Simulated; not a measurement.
# From PBE to G0W0: PtSe2/PtSe2 (1T bilayer), part 2 of 2

How far does one-shot GW move the PBE gap of PtSe2/PtSe2 (1T bilayer)?

PBE, then G0W0 on it, plane waves, PAW. Known limits of the many-body steps: not at the basis limit; coarse mesh for a sheet; no spin polarisation; d states lean on the start; no spin-orbit coupling.

So far. Step 3 (Bands along the symmetry lines): The gap is indirect, with the least direct gap 0.44 eV higher.

### Step 4. One-shot GW

G0W0 replaces the xc potential by the self-energy, built once from these orbitals. Only a window of levels is corrected, while the sums run over the empty bands that the input names. This step takes PAW set soft_1 files.

This step: G0W0 on PBE, plane waves, PAW; PAW set soft_1.

Input file input.yaml:

```yaml
crystal:
  lattice:
    - [3.7096870707, 0.0, 0.0]
    - [-1.8548435354, 3.2126832433, 0.0]
    - [0.0, 0.0, 39.6]
  atoms:
    - { symbol: Pt, position: [0.0, 0.0, 0.4298689117] }
    - { symbol: Se, position: [0.3333333333, 0.6666666667, 0.4631409329] }
    - { symbol: Se, position: [0.6666666667, 0.3333333333, 0.3963767553] }
    - { symbol: Pt, position: [0.3333333333, 0.6666666667, 0.5701310883] }
    - { symbol: Se, position: [0.6666666667, 0.3333333333, 0.6036232447] }
    - { symbol: Se, position: [0.0, 0.0, 0.5368590671] }
  periodic: [true, true, false]
kpoints:
  mp_grid: { grid: [6, 6, 1] }
hamiltonian:
  xc: pbe
  pseudopotentials: { kind: paw, paw: { folder: soft_1 } }
scf:
  occupations: { method: fixed }
  convergence: { dr2_threshold: 1.0e-10 }
gw:
  n_empty_bands: 766
  ecut_chi: 80.0
  qp_bands: [v2, c2]
  qp_kpoints: band_edges
  screening: { model: contour_deformation }
```

On the command line:

```sh
> dft run input.yaml --threads 3 --pin off --max-ram 92160MiB --backend cuda --events-out ev --progress --plain --runs-dir out --devices 1 --max-vram 13GiB
```

Numbers of over 12 decimals in the logs are rounded to 6 here.

The log of the run:

```text
GPUs: using 1 of 1 available (devices: 1).
[...]
GPU FFT provider: cuFFT
GPU libraries: cuBLAS 13.8.2, cuFFT 12.4.0, cuSOLVER 12.3.4
Crystal: 6 atoms, lattice volume = 471.955 Å³
Basis set: ecut = 420 eV, 9289 PW (Γ)
Bands: 60, of which v1, the nominal top of the filled ones, is band 50 counted from 1 (49 counted from 0)
Symmetry: 12 space group operations
[...]
k-points: 7 of 36
[...]
GPU buffer pool allocated for 168750 grid points (all kernels)
[...]
SCF iter   1: F=—  HF=-46929.656713 eV  |F-HF|=—  |Δ(HF+E_count)|=         —  Δρ=4.13e-2  dr2=8.82e0  ethr=3.10e-3  ⟨swp⟩=6.6  Hψ=1657  notcnv=0  defer=50
[...]
SCF iter  15: F=-46928.062055 eV  HF=-46928.062055 eV  |F-HF|=2.33e-10  |Δ(HF+E_count)|=  2.04e-10  Δρ=3.29e-8  dr2=8.37e-12  ethr=1.00e-12  ⟨swp⟩=3.3  Hψ=915  notcnv=0
SCF 1 converged in 15 iterations: F = -46928.062055 eV  dr2 = 8.37e-12
[...]
the band table was solved once the SCF had ended and its energy, with any forces and stress, was formed, with the checks that follow a solve (2126 applications of the Hamiltonian). They found nothing against the state; the energy, forces and stress were not computed again (output.eigenvalues in the input reference)
[...]
G₀W₀ screening: q 1/7
[... further progress lines ...]
SCF converged after 15 iterations
Free energy (F): -46928.062055 eV
[...]
Internal energy: -46928.062055 eV  (E = F + TS)
E sigma→0 (E₀):  -46928.062055 eV
Fermi energy:    -5.232914 eV
[...]
--- Band table (eV; the first three rows and the last of 7) ---
  k-point 0: bands = [... 46 lower, -5.7698, -5.6286, -5.6286, -5.5010, -2.7964, -2.7964, -2.6677, -2.6677, ... 6 higher]
  k-point 1: bands = [... 46 lower, -5.8688, -5.8480, -5.6819, -5.2329, -4.0935, -3.7965, -3.1564, -2.9429, ... 6 higher]
  k-point 2: bands = [... 46 lower, -6.6056, -6.4912, -6.4476, -6.0828, -4.1531, -3.4443, -3.2586, -2.9465, ... 6 higher]
  k-point 6: bands = [... 46 lower, -6.7204, -6.6168, -6.6156, -6.6156, -4.2807, -3.9190, -3.9190, -3.5488, ... 6 higher]
  ° read free of the cell's end (the report's vacuum.weakly_bound_levels)
--- G₀W₀: contour deformation, 7 samples at zero and on the imaginary axis and 1 off it, 36 q-points, 766 empty bands' worth ---
  eigenvalues of the whole cell's RPA ε∞ on this k-mesh (on a slab, of 1 + 4πα/V) = 1.2476, 6.2713, 6.2713; static W/v taken at q = 0 is 0.332492
  bands read: the sum over 816 bands ends inside a degenerate multiplet in 1 slot, whose members it reads at an even weight; the widest, k=6: bands 816 to 817 (counted from 1) at 1/2 each
  gw.qp_kpoints: band_edges: 6 of 7 stored k-points solved, in 1 pass; an edge of the gap read off the rows below is read off those points alone
    valence top: of the k-points left out ik 3 came nearest to being solved in a further pass, in band 50 (counted from 1, as in the quasiparticle table): it holds the edge there only if its correction is more favourable than any solved in that band by at least 1.672 eV; those differ by 0.070 eV
    conduction bottom: of the k-points left out ik 3 came nearest to being solved in a further pass, in band 51 (counted from 1, as in the quasiparticle table): it holds the edge there only if its correction is more favourable than any solved in that band by at least 0.745 eV; those differ by 0.081 eV
    ik  band        ε_KS         Σx   Σc(E_QP)       V_xc       Z   E_QP_lin       E_QP  E_QP is
     0    49     -5.6286   -17.7049     1.2793   -16.1500  0.7156    -5.9072    -5.9042  root
     0    50     -5.5010   -16.6512     1.0757   -15.3023  0.7141    -5.7770    -5.7742  root
     0    51     -2.7964   -17.0244    -3.0093   -20.4501  0.6843    -2.3687    -2.3800  root
     0    52     -2.7964   -17.0244    -3.0093   -20.4501  0.6843    -2.3687    -2.3800  root
     1    49     -5.6819   -19.4843     1.6860   -17.5244  0.7154    -5.9587    -5.9557  root
     1    50     -5.2329   -19.1819     1.3888   -17.5645  0.7174    -5.4633    -5.4615  root
     1    51     -4.0935   -16.1874    -2.5477   -19.0862  0.7243    -3.7378    -3.7425  root
     1    52     -3.7965   -16.2349    -2.6841   -19.2863  0.7163    -3.4230    -3.4294  root
     2    49     -6.4476   -21.1955     2.3755   -18.5267  0.7004    -6.7440    -6.7409  root
     2    50     -6.0828   -20.1435     2.1619   -17.6827  0.7022    -6.3857    -6.3817  root
     2    51     -4.1531   -16.9348    -2.6304   -19.9506  0.7195    -3.7620    -3.7677  root
     2    52     -3.4443   -16.2242    -3.0112   -19.6220  0.6951    -3.0520    -3.0578  root
     4    49     -5.8466   -18.7479     1.7927   -16.6408  0.7074    -6.1655    -6.1609  root
     4    50     -5.6248   -20.5140     1.8999   -18.3565  0.7132    -5.8850    -5.8824  root
     4    51     -4.1637   -15.3694    -2.6926   -18.3977  0.7220    -3.8237    -3.8280  root
     4    52     -3.9980   -16.6094    -2.8097   -19.8293  0.7176    -3.5810    -3.5880  root
     5    49     -6.3687   -22.6410     2.7468   -19.6054  0.6969    -6.6616    -6.6575  root
     5    50     -6.2618   -22.0377     2.5905   -19.1533  0.7014    -6.5600    -6.5556  root
     5    51     -4.1915   -15.7516    -2.6828   -18.7761  0.7206    -3.8453    -3.8498  root
     5    52     -3.6854   -16.2316    -3.0695   -19.7088  0.7068    -3.2671    -3.2776  root
     6    49     -6.6156   -24.8684     3.3359   -21.2609  0.6921    -6.8910    -6.8872  root
     6    50     -6.6156   -24.8684     3.3359   -21.2609  0.6921    -6.8910    -6.8872  root
     6    51     -4.2807   -15.3498    -2.8341   -18.5200  0.7210    -3.9405    -3.9447  root
     6    52     -3.9190   -15.9326    -3.0032   -19.3334  0.7118    -3.5141    -3.5214  root
```

The job ended after 53 s (1 × NVIDIA H100 80GB HBM3 (shared by 6 runs) with 3 threads of AMD EPYC 7R13 (Zen 3), shared host; peak memory 2.8 GiB).

Numbers from this step:

```
bands summed                                 : 816
plane waves in the screening matrix          : 795
q-points in the mesh                         : 36
G0W0 gap on the mesh                         : 1.517 eV
k of the valence top                         : 0, 0.1667, 0
k of the conduction bottom                   : 0.3333, 0.3333, 0
starting gap on the mesh                     : 0.9522 eV
Z at the valence top                         : 0.7174
Z at the conduction bottom                   : 0.7210
least direct G0W0 gap on the computed points : 1.719 eV
```

The gap on the mesh goes from 0.95 eV to 1.52 eV, a correction of +0.56 eV. Between the two edge states, bare exchange in place of the xc potential would open the gap by 4.79 eV, and correlation takes back 4.22 eV. The start differs from the 0.66 eV found before because this mesh misses an edge.

Limits: finite bands, cutoff and mesh; coarse mesh for a sheet; no spin polarisation; d states lean on the start; no spin-orbit coupling. v1 is the top filled band, c1 the lowest empty one. The levels before and after the correction (eV, zero at the valence-band top of each column):

|  | conduction bottom | valence top |
| --- | --- | --- |
| Kohn-Sham | 0.95 | 0.00 |
| G0W0 | 1.52 | 0.00 |

|  | level | occupation | energy (eV) |
| --- | --- | --- | --- |
| Kohn-Sham | (0 0.167 0) v2 | 2 | -0.449 |
| Kohn-Sham | (0 0.167 0) v1 | 2 | 0.000 |
| Kohn-Sham | (0 0.167 0) c1 | 0 | 1.139 |
| Kohn-Sham | (0 0.167 0) c2 | 0 | 1.436 |
| Kohn-Sham | (0.333 0.333 0) v2-v1 | 2 | -1.383 |
| Kohn-Sham | (0.333 0.333 0) c1 | 0 | 0.952 |
| Kohn-Sham | (0.333 0.333 0) c2 | 0 | 1.314 |
| G0W0 | (0 0.167 0) v2 | 2 | -0.494 |
| G0W0 | (0 0.167 0) v1 | 2 | 0.000 |
| G0W0 | (0 0.167 0) c1 | 0 | 1.719 |
| G0W0 | (0 0.167 0) c2 | 0 | 2.032 |
| G0W0 | (0.333 0.333 0) v2-v1 | 2 | -1.426 |
| G0W0 | (0.333 0.333 0) c1 | 0 | 1.517 |
| G0W0 | (0.333 0.333 0) c2 | 0 | 1.940 |

How the two edges are built up, in eV (the quasiparticle level is the starting level plus Σx plus Σc less Vxc):

| run | edge | start | Σx | Σc | Vxc | Z | QP |
| --- | --- | --- | --- | --- | --- | --- | --- |
| G0W0 | valence top | -5.23 | -19.18 | 1.39 | -17.56 | 0.72 | -5.46 |
| G0W0 | conduction bottom | -4.28 | -15.35 | -2.83 | -18.52 | 0.72 | -3.94 |

### Step 5. What spin-orbit coupling does to the gap

The many-body steps leave out spin-orbit coupling, so its effect is taken from a two-component run, with twice the bands.

This step: DFT, PBE with spin-orbit coupling, plane waves, PAW; PAW set soft_1.

Changes to input.yaml since step 4:

```diff
@@ -15,13 +15,23 @@
   mp_grid: { grid: [6, 6, 1] }
+  band_path:
+    path:
+      - [0.0, 0.0, 0.0]
+      - [0.5, 0.0, 0.0]
+      - [0.3333333333, 0.3333333333, 0.0]
+      - [0.0666666667, 0.0666666667, 0.0]
+      - [0.25, 0.0, 0.0]
+      - [0.2, 0.0, 0.0]
+    npoints: 1
 hamiltonian:
   xc: pbe
-  pseudopotentials: { kind: paw, paw: { folder: soft_1 } }
+  pseudopotentials: { kind: paw_fr, paw: { folder: soft_1 } }
 scf:
-  occupations: { method: fixed }
-  convergence: { dr2_threshold: 1.0e-10 }
-gw:
-  n_empty_bands: 766
-  ecut_chi: 80.0
-  qp_bands: [v2, c2]
-  qp_kpoints: band_edges
-  screening: { model: contour_deformation }
+  occupations: { method: fermi_dirac, width: 0.02 }
+  n_extra_bands: 12
+magnetization:
+  noncollinear: true
+  spin_orbit: true
+output:
+  eigenvalues: true
+  forces: true
+  stress: true
```

The log of the run:

```text
[...]
GPUs: using 1 of 1 available (devices: 1).
[...]
non-collinear run that drives no moment, with spin-orbit: no starting moment large enough to seed its density (crystal.atoms[].spin), no starting occupations that ask for one, no magnetisation constraint and no magnetic field, so the semilocal B_xc is pinned to zero
[...]
GPU FFT provider: cuFFT
GPU libraries: cuBLAS 13.8.2, cuFFT 12.4.0, cuSOLVER 12.3.4
Crystal: 6 atoms, lattice volume = 471.955 Å³
Basis set: ecut = 420 eV, 9289 PW (Γ), exchange–correlation on 50×50×540 points (8 copies of the dense FFT grid, shifted against one another)
Bands: 112, of which v1, the nominal top of the filled ones, is band 100 counted from 1 (99 counted from 0)
Symmetry: 12 space group operations + 12 with time reversal
[...]
k-points: 7 of 36
Projection manifold: j_resolved (fully-relativistic pseudo-atomic orbitals)
[...]
GPU buffer pool allocated for 168750 grid points (all kernels)
[...]
SCF iter   1: F=—  HF=-46999.885929 eV  |F-HF|=—  |Δ(HF+E_count)|=         —  Δρ=4.30e-2  dr2=1.01e1  dr2_m=0.00e0 (ungated)  ethr=3.10e-3  |M|=0.00e0 ∫|m|=0.00e0 μB  |m|>n=0.0e0 m-floor=0.0e0 τ_xc=0.0e0  β_m=0.30  ⟨swp⟩=14.3  Hψ=2555  notcnv=0
[...]
spin=Noncollinear: Resta preconditioning applied to the charge; magnetization (m_x, m_y, m_z) channels mix plain (no charge-response kernel on spin).
[...]
Absolute magnetization: 0.0000 μB (∫|m|)
  site 0: m = (+0.0000, +0.0000, +0.0000) μB, |m| = 0.0000 μB  (R = 1.04 Å)
  site 1: m = (+0.0000, +0.0000, +0.0000) μB, |m| = 0.0000 μB  (R = 1.04 Å)
  site 2: m = (+0.0000, +0.0000, +0.0000) μB, |m| = 0.0000 μB  (R = 1.04 Å)
  site 3: m = (+0.0000, +0.0000, +0.0000) μB, |m| = 0.0000 μB  (R = 1.04 Å)
  site 4: m = (+0.0000, +0.0000, +0.0000) μB, |m| = 0.0000 μB  (R = 1.04 Å)
  site 5: m = (+0.0000, +0.0000, +0.0000) μB, |m| = 0.0000 μB  (R = 1.04 Å)
Free energy (F): -46998.038325 eV
[...]
Internal energy: -46998.038325 eV  (E = F + TS)
E sigma→0 (E₀):  -46998.038325 eV
Fermi energy:    -4.710722 eV
[...]
--- Forces (eV/Å), atoms counted from 1 ---
  atom   1  Pt    -0.00000000    -0.00000000    -0.08753988
  atom   2  Se     0.00000000     0.00000000    -0.02608647
  atom   3  Se    -0.00000000    -0.00000000    -0.11957669
  atom   4  Pt     0.00000000     0.00000000     0.08753988
  atom   5  Se     0.00000000     0.00000000     0.11957669
  atom   6  Se    -0.00000000     0.00000000     0.02608647
  max |Σ_I F_I| component: 3.12e-17 eV/Å
--- 2D stress c σ (N/m, compression-positive) ---
        3.069398      -0.000000       0.000000
        0.000000       3.069398       0.000000
        0.000000       0.000000       0.000000
  P = ½ c Tr σ = 3.0694 N/m
--- Band table (eV; the first three rows and the last of 7) ---
  k-point 0: bands = [... 96 lower, -5.4265, -5.4265, -5.3981, -5.3981, -2.8170, -2.8170, -2.7796, -2.7796, ... 8 higher]
  k-point 1: bands = [... 96 lower, -5.5996, -5.5996, -5.1756, -5.1756, -4.0859, -4.0859, -3.7948, -3.7948, ... 8 higher]
  k-point 2: bands = [... 96 lower, -6.2814, -6.2814, -5.9809, -5.9809, -4.1275, -4.1275, -3.4367, -3.4367, ... 8 higher]
  k-point 6: bands = [... 96 lower, -6.5399, -6.5399, -6.5145, -6.5145, -4.2658, -4.2658, -3.9125, -3.9125, ... 8 higher]
[key lines of the parts left out:]
SCF converged after 10 iterations
Magnetization: |M| = 0.0000 μB,  M = (+0.0000, +0.0000, +0.0000) μB
```

It took 9.6 s on 1 × NVIDIA H100 80GB HBM3 (shared by 6 runs) with 3 threads; peak memory 1.3 GiB; 15 s of CPU time.

Numbers from this step:

```
gap                             : 0.6406 eV
valence top at                  : k = (0.067, 0.067, 0.000)
conduction bottom at            : k = (0.250, 0.000, 0.000)
least direct gap                : 1.034 eV
cell height                     : 39.6 Å
thickness between outer atoms   : 8.207 Å
ionisation potential (top face) : 5.090 eV
electron affinity (top face)    : 4.450 eV
```

The gap stands −0.02 eV against PBE.

With spin-orbit coupling the PBE gap goes from 0.658 eV to 0.641 eV, a change of −0.018 eV, read at the same corners and edge points and on the mesh. Added to the G0W0 gap, 1.517 eV, it gives 1.499 eV.

### Step 6. What came out

```yaml
pbe_gap: 0.66 eV, indirect
g0w0_gap_on_the_mesh: 1.52 eV, from k = (0.000, 0.167, 0.000) to k = (0.333, 0.333, 0.000)
with_the_spin_orbit_change: 1.50 eV
gw_settings: 6×6×1 mesh, 766 empty bands, screening to 80 eV, PAW set soft_1 files
known_limits: not at the basis limit; coarse mesh for a sheet; no spin polarisation; d states lean on the start
```

In words: The starting gap on the GW mesh lies 0.29 eV above that of the first step, which used other files or more points, so the gap over the zone is lower by roughly that much. The correction moves the gap on the mesh from 0.95 eV to 1.52 eV (+0.56 eV): the valence edge shifts by −0.23 eV and the conduction edge by +0.34 eV on the run's own scale; in a sheet such absolute shifts are far from their band limit. Z is 0.72 and 0.72 at the edges, as usual for well-defined quasiparticles. The GW step took 53 s, about 8.9 times the 6 s of the PBE step. The run is at finite bands, cutoff and mesh; with a second rung (362 bands and 44 eV gave 1.44 eV, 816 bands and 80 eV 1.52 eV), a line in one over the bands estimates the limit at 1.58 eV on this mesh. The mesh in the plane is coarse for a sheet; gap and any exciton binding can still move on denser ones. The runs have no spin polarisation. For a closed low-spin shell that is the natural state; where a d or f shell is open it is a constraint, and the gap is then not the crystal's own. With d states at the gap, one-shot GW leans hard on its start.

[Paths, hosts, dates, memory and timing lines, banners, echoed tables and standing remarks are left out of the program output.]

[Logs are printed without paths, hosts, clocks, repeated set-up lines and the standing remarks that a program may print on its own settings, such as how far it seeks lower states.]

[Runs of the session that timed out or met a known fault of the program may be left out.]

[Cells called generated may have been cut or substituted from an entry of the Crystallography Open Database or the Materials Project.]

[Hosts, paths, dates, database ids (printed as entryN), source tags and the programs' standing remarks are cut or masked in the printed files.]
